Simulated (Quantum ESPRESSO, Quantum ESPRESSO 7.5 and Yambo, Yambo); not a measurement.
# PdS2 (1T monolayer): G0W0 with Yambo, start to end

Wanted: ground state, empty states, screening and self-energy for PdS2 (1T monolayer).

Method: PBE and many-body steps on it, plane waves, in Quantum ESPRESSO 7.5 and Yambo 5.3.0.

Most raw output is cut from this account.

In doubt: a PseudoDojo file used here is known to give poor structures and forces, which bears on pressures, cells, forces and phonons.

## 1. Starting point

The cell holds 3 atoms: 1 Pd and 2 S. Its edges and angles: a = 3.550 Å, b = 3.550 Å, c = 15.000 Å, α = 90.0°, β = 90.0°, γ = 120.0°. Vacuum lies along c.

The structure was relaxed with PBE. The runs that relaxed it are not among those shown.

## 2. Ground state

This step: Quantum ESPRESSO 7.5; DFT, PBE, plane waves, norm-conserving pseudopotentials.

The ground-state density comes first.

pw.in reads:

```
&control
  calculation = 'scf'
  prefix = 'x'
  outdir = 'o'
  pseudo_dir = 'pseudo'
/
&system
  ibrav = 0
  nat = 3
  ntyp = 2
  ecutwfc = 74.0
  nbnd = 20
  force_symmorphic = .true.
/
&electrons
  conv_thr = 1e-10
  electron_maxstep = 80
  mixing_beta = 0.5
/
ATOMIC_SPECIES
  Pd 106.42 Pd.upf
  S 32.06 S.upf
CELL_PARAMETERS angstrom
  3.5501569338 0.0000000000 0.0000000000
  -1.7750784670 3.0745260921 0.0000000000
  0.0000000000 0.0000000000 15.0000000000
ATOMIC_POSITIONS crystal
  Pd 0.0000000000 0.0000000000 0.5000000000
  S 0.3333333333 0.6666666667 0.5829582139
  S 0.6666666667 0.3333333333 0.4170417861
K_POINTS automatic
  12 12 1 0 0 0
```

The run is started by

```bash
$ OMP_NUM_THREADS=1 mpirun -n 4 pw.x -nk 4 -in pw.in > pw.out
```

Run time: 20 s. Hardware: 4 MPI ranks of Arm Neoverse V2, shared host; peak memory 0.52 GiB.

This step gave:

* total energy: -4288.0024 eV
* gap: 1.241 eV
* k of the valence top: 0, 0, 0
* k of the conduction bottom: 0, 0.25, 0
* least direct gap: 1.434 eV

The gap is indirect, with the least direct gap 0.19 eV higher.

## 3. Bands along the symmetry lines

Levels along a band path, at the cheap level, show where the edges lie and whether the meshes to come will hold them.

pw.in reads:

```
&control
  calculation = 'bands'
  prefix = 'x'
  outdir = 'o'
  pseudo_dir = 'pseudo'
/
&system
  ibrav = 0
  nat = 3
  ntyp = 2
  ecutwfc = 74.0
  nbnd = 21
  force_symmorphic = .true.
/
&electrons
  conv_thr = 1e-9
  electron_maxstep = 80
  diago_full_acc = .true.
  diago_thr_init = 5e-6
/
ATOMIC_SPECIES
  Pd 106.42 Pd.upf
  S 32.06 S.upf
CELL_PARAMETERS angstrom
  3.5501569338 0.0000000000 0.0000000000
  -1.7750784670 3.0745260921 0.0000000000
  0.0000000000 0.0000000000 15.0000000000
ATOMIC_POSITIONS crystal
  Pd 0.0000000000 0.0000000000 0.5000000000
  S 0.3333333333 0.6666666667 0.5829582139
  S 0.6666666667 0.3333333333 0.4170417861
K_POINTS crystal
  25
  0.00000000 0.00000000 0.00000000 1
  0.06250000 0.00000000 0.00000000 1
  0.12500000 0.00000000 0.00000000 1
  0.18750000 0.00000000 0.00000000 1
  0.25000000 0.00000000 0.00000000 1
  0.31250000 0.00000000 0.00000000 1
  0.37500000 0.00000000 0.00000000 1
  0.43750000 0.00000000 0.00000000 1
  0.50000000 0.00000000 0.00000000 1
  0.47916667 0.04166667 0.00000000 1
  0.45833333 0.08333333 0.00000000 1
  0.43750000 0.12500000 0.00000000 1
  0.41666666 0.16666666 0.00000000 1
  0.39583333 0.20833333 0.00000000 1
  0.37500000 0.25000000 0.00000000 1
  0.35416666 0.29166666 0.00000000 1
  0.33333333 0.33333333 0.00000000 1
  0.29166666 0.29166666 0.00000000 1
  0.25000000 0.25000000 0.00000000 1
  0.20833333 0.20833333 0.00000000 1
  0.16666666 0.16666666 0.00000000 1
  0.12500000 0.12500000 0.00000000 1
  0.08333333 0.08333333 0.00000000 1
  0.04166667 0.04166667 0.00000000 1
  0.00000000 0.00000000 0.00000000 1
```

The job ended after 9.9 s (4 MPI ranks; peak memory 0.39 GiB; 39 s of CPU time).

This step gave:

```
gap                        : 1.241 eV
k of the valence top       : 0, 0, 0
k of the conduction bottom : 0.25, 0, 0
least direct gap           : 1.434 eV
```

The gap is 1.241 eV, as in the run before at this level.

The electronic bands at the labelled points (eV, zero at the top of the highest filled band):

| point | band 12 | band 13 | band 14 | band 15 | band 16 | band 17 | band 18 | band 19 |
| --- | --- | --- | --- | --- | --- | --- | --- | --- |
| Γ | -0.91 | -0.53 | 0.00 | 0.00 | 2.55 | 2.55 | 5.57 | 6.06 |
| halfway | -1.82 | -0.65 | -0.38 | -0.19 | 1.24 | 2.23 | 6.52 | 6.87 |
| M | -2.38 | -1.68 | -1.67 | -1.25 | 2.08 | 2.35 | 6.26 | 7.05 |
| halfway | -2.38 | -2.26 | -1.13 | -0.98 | 1.72 | 1.95 | 7.06 | 8.05 |
| K | -2.56 | -2.04 | -1.03 | -1.03 | 1.58 | 1.58 | 7.79 | 9.01 |
| halfway | -1.98 | -0.84 | -0.76 | -0.05 | 1.60 | 1.64 | 6.97 | 7.06 |
| Γ | -0.91 | -0.53 | 0.00 | 0.00 | 2.55 | 2.55 | 5.57 | 6.06 |

## 4. Empty states on the mesh, 6×6×1 mesh, 127 bands

The sums over transitions need many empty states on a uniform mesh; this step solves for them.

pw.in reads:

```
&control
  calculation = 'nscf'
  prefix = 'x'
  outdir = 'o'
  pseudo_dir = 'pseudo'
/
&system
  ibrav = 0
  nat = 3
  ntyp = 2
  ecutwfc = 74.0
  nbnd = 127
  force_symmorphic = .true.
/
&electrons
  conv_thr = 1e-9
  electron_maxstep = 80
  diago_full_acc = .true.
  diago_thr_init = 5e-6
/
ATOMIC_SPECIES
  Pd 106.42 Pd.upf
  S 32.06 S.upf
CELL_PARAMETERS angstrom
  3.5501569338 0.0000000000 0.0000000000
  -1.7750784670 3.0745260921 0.0000000000
  0.0000000000 0.0000000000 15.0000000000
ATOMIC_POSITIONS crystal
  Pd 0.0000000000 0.0000000000 0.5000000000
  S 0.3333333333 0.6666666667 0.5829582139
  S 0.6666666667 0.3333333333 0.4170417861
K_POINTS automatic
  6 6 1 0 0 0
```

It took 26 s on 4 MPI ranks; peak memory 0.8 GiB.

Numbers from this step:

```
gap                                                           : 1.504 eV
k of the valence top                                          : 0, 0, 0
k of the conduction bottom                                    : 0, 0.1667, 0
least direct gap                                              : 1.602 eV
k points computed                                             : 7
lowest point of the top converged band, above the valence top : 44.54 eV
```

On this mesh the gap is 1.504 eV. The earlier step found 1.241 eV, so this mesh misses an edge.

## 5. Conversion and set-up

This step: Yambo 5.3.0; conversion and set-up on PBE, plane waves, norm-conserving pseudopotentials.

The states are converted to the many-body program's format and the q mesh is built.

The run is started by

```bash
$ (cd o/x.save; p2y > p2y.log; mv SAVE ../..); yambo > setup.log
```

## 6. Screening and self-energy, 6×6×1 mesh, 127 bands, screening to 142.9 eV

G0W0 replaces the xc potential by the self-energy, built once from these orbitals. Only a window of levels is corrected, while the sums run over the empty bands that the input names.

This step: G0W0 on PBE, plane waves, norm-conserving pseudopotentials.

gw1.in reads:

```
HF_and_locXC
gw0
dyson
ppa
em1d
rim_cut
rim_w
RandQpts= 3000000
RandGvec= 100 RL
CUTGeo= "slab z"
RandGvecW= 9 RL
EXXRLvcs= 74 Ry
VXCRLvcs= 296 Ry
Chimod= "HARTREE"
% BndsRnXp
 1 | 127 |
%
NGsBlkXp= 10.5 Ry
% LongDrXp
 1 | 1 | 0 |
%
% GbndRnge
 1 | 127 |
%
DysSolver= "n"
ExtendOut
PPAPntXp= 27.21138 eV
% QPkrange
 1 | 7 | 10 | 17 |
%
```

The run is started by

```bash
$ OMP_NUM_THREADS=1 mpirun -n 4 yambo -F gw1.in -J gw1 -C gw1 > gw1.log
```

This step gave:

| Property | Result |
| --- | --- |
| G0W0 gap on the mesh | 2.656 eV |
| starting gap on the mesh | 1.504 eV |
| k of the valence top | 0, 0, 0 |
| k of the conduction bottom | 0, 0.1667, 0 |
| least direct G0W0 gap on the computed points | 2.686 eV |
| Z at the valence top | 0.7128 |
| Z at the conduction bottom | 0.7187 |

The gap on the mesh goes from 1.50 eV to 2.66 eV, a correction of +1.15 eV. The start differs from the 1.24 eV found before because the two sample other k points.

Limits: finite bands, cutoff and mesh; no spin polarisation; d states lean on the start; no spin-orbit coupling. v1 is the top filled band, c1 the lowest empty one. Levels before and after the correction, in eV, zero at the valence-band top of each column:

|  | conduction bottom | valence top |
| --- | --- | --- |
| Kohn-Sham | 1.50 | 0.00 |
| G0W0 | 2.66 | 0.00 |

|  | level | energy (eV) |
| --- | --- | --- |
| Kohn-Sham | Γ v4 | -0.909 |
| Kohn-Sham | Γ v3 | -0.528 |
| Kohn-Sham | Γ v2-v1 | 0.000 |
| Kohn-Sham | Γ c1-c2 | 2.552 |
| Kohn-Sham | (0 0.167 0) v4 | -1.497 |
| Kohn-Sham | (0 0.167 0) v3 | -0.282 |
| Kohn-Sham | (0 0.167 0) v2 | -0.141 |
| Kohn-Sham | (0 0.167 0) v1 | -0.098 |
| Kohn-Sham | (0 0.167 0) c1 | 1.504 |
| Kohn-Sham | (0 0.167 0) c2 | 2.307 |
| G0W0 | Γ v4 | -0.613 |
| G0W0 | Γ v3 | -0.642 |
| G0W0 | Γ v2-v1 | 0.000 |
| G0W0 | Γ c1-c2 | 3.775 |
| G0W0 | (0 0.167 0) v4 | -1.277 |
| G0W0 | (0 0.167 0) v3 | -0.120 |
| G0W0 | (0 0.167 0) v2 | -0.192 |
| G0W0 | (0 0.167 0) v1 | -0.030 |
| G0W0 | (0 0.167 0) c1 | 2.656 |
| G0W0 | (0 0.167 0) c2 | 3.480 |

## 7. Where the time went

Times are wall times on the hardware named with each run, good to a factor of about two.

| step | time | memory (GiB) |
| --- | --- | --- |
| ground state | 20 s | 0.52 |
| bands along the symmetry lines | 9.9 s | 0.39 |
| empty states on the mesh | 26 s | 0.8 |

## 8. Outcome

```
PBE gap                              : 1.24 eV, indirect
G0W0 gap on the mesh                 : 2.66 eV
G0W0 gap over the zone (rigid shift) : 2.39 eV
GW settings                          : 6×6×1 mesh, 127 bands, screening to 142.9 eV, Godby-Needs plasmon pole
known limits                         : not at the basis limit; no spin polarisation; d states lean on the start; no spin-orbit coupling
```

**Reading.** G0W0 moves the gap on the mesh from 1.50 eV to 2.66 eV (+1.15 eV), with Z of 0.71 and 0.72 at the edges. The mesh misses the band edges by 0.26 eV in all; a rigid shift gives 2.39 eV for the zone. The dearest step here is «screening and self-energy». Bands and cutoff are finite, so the gap is not at the basis limit. The miss can reach some tenths of an eV and take either sign; the mesh is an error of its own. A denser mesh or path gives a starting gap of 1.24 eV: the GW mesh misses a band edge, so its gaps are not the fundamental one. The runs have no spin polarisation. For a closed low-spin shell that is the natural state; where a d or f shell is open it is a constraint, and the gap is then not the crystal's own. With d states at the gap, one-shot GW leans hard on its start. The many-body steps are scalar-relativistic: spin-orbit coupling is not in them.

[Paths, hosts, dates, memory and timing lines, banners, echoed tables and standing remarks are left out of the program output.]

[Logs are printed without paths, hosts, clocks, repeated set-up lines and the standing remarks that a program may print on its own settings, such as how far it seeks lower states.]

[Runs of the session that timed out or met a known fault of the program may be left out.]

[Hosts, paths, dates, database ids (printed as entryN), source tags and the programs' standing remarks are cut or masked in the printed files.]
